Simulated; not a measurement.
# Calculated records

## 1T-HfSSe monolayer in a perpendicular field

The cell holds 3 atoms: 1 Se, 1 Hf and 1 S. Cell: a = 3.675 Å, b = 3.675 Å, c = 21.037 Å, α = 90.0°, β = 90.0°, γ = 120.0°. Vacuum lies along c.

```
Se Hf S
1.0
     3.67453    0.00000    0.00000
    -1.83727    3.18224    0.00000
     0.00000    0.00000   21.03688
Se Hf S
1 1 1
Direct
  0.66667 0.33333 0.42782
  0.00000 0.00000 0.50557
  0.33333 0.66667 0.57218
```

```yaml
method: plane-wave DFT, PBE-D3(BJ), built-in PAW (and 3 further levels or steps)
program: unnamed code
settings_of_one_run: cutoff 420 eV, 18×18×1 k-mesh, smearing width 0.02585 eV, 1 layers, stack 1T-HfSSe monolayer
cost: 10 runs, 3.5 min in all on 4 threads of Intel Xeon Platinum 8175M at 2.50GHz (Skylake/Cascade Lake), shared host (the runs of this entry)
notes: The program’s warnings: xc potential rough in thin density. Semilocal functionals give gaps that are too small, and excitons are not included. The field series itself is without spin-orbit coupling.
gap_without_field: 0.727 eV
ionisation_energy_upper_face: 5.71 eV
electron_affinity_upper_face: 4.98 eV
equivalent_conductor_thickness_atoms_held: 4.97 Å
largest_split_over_2k_that_stays_linear_in_k_at_0_v_a: 0.115 eV Å
largest_split_over_2k_that_stays_linear_in_k_at_0p3_v_a: 0.127 eV Å
```

The induced dipole equals that of a perfect conductor 4.97 Å thick, while the outer atoms lie 3.04 Å apart; an out-of-plane ε follows only once a thickness t is chosen, by 1 − 1/ε = 4.97 Å / t. The gap goes from 0.73 eV to 0.71 eV at -0.25 V/Å.

### 1T-CrSeTe monolayer in a perpendicular field

The cell holds 3 atoms: 1 Te, 1 Cr and 1 Se. Its edges and angles: a = 3.499 Å, b = 3.499 Å, c = 21.210 Å, α = 90.0°, β = 90.0°, γ = 120.0°. Vacuum lies along c.

```xyz
3
Lattice="3.4990 0.0000 0.0000 -1.7495 3.0302 0.0000 0.0000 0.0000 21.2096" Properties=species:S:1:pos:R:3
Te    1.7495    1.0101    9.0000
Cr    0.0000    0.0000   10.8496
Se    0.0000    2.0201   12.2096
```

```yaml
method: plane-wave DFT, PBE-D3(BJ), built-in PAW (and 2 further levels or steps)
program: unnamed code
settings_of_one_run: cutoff 420 eV, 18×18×1 k-mesh, smearing width 0.05 eV, collinear spin, 1 layers, stack 1T-CrSeTe monolayer, starting moments -0.13 2.45 -0.11 μB
cost: 10 runs, 5.4 min in all on 4 threads of Intel Xeon Platinum 8175M at 2.50GHz (Skylake/Cascade Lake), shared host (the runs of this entry)
notes: The run is spin-polarised, with a total moment of 2.44 μB a cell (absolute 3.15). The program’s warnings: dispersion switch in reach and xc potential rough in thin density. There is no gap over 0.03 eV, with or without the field. For an open d or f shell that can be the fault of a semilocal functional without a Hubbard term. Spin-orbit coupling is left out, which matters for the bands of elements this heavy.
gap_without_field: none
work_function_upper_face: 5.33 eV
step_between_the_vacuum_levels: 0.425 eV
equivalent_conductor_thickness_atoms_held: 5.70 Å
equivalent_conductor_thickness_atoms_relaxed: 5.71 Å
```

The induced dipole equals that of a perfect conductor 5.70 Å thick, while the outer atoms lie 3.21 Å apart. The two faces differ: the vacuum level above lies 0.43 eV higher than the one below.

[Logs are printed without paths, hosts, clocks, repeated set-up lines and the standing remarks that a program may print on its own settings, such as how far it seeks lower states.]

[Hosts, paths, dates, database ids (printed as entryN), source tags and the programs' standing remarks are cut or masked in the printed files.]

[Maps of the electrostatic potential energy from the program leave out the sawtooth potential of an applied field or a dipole correction, so their vacuum need not be flat; planar profiles and work functions include it.]
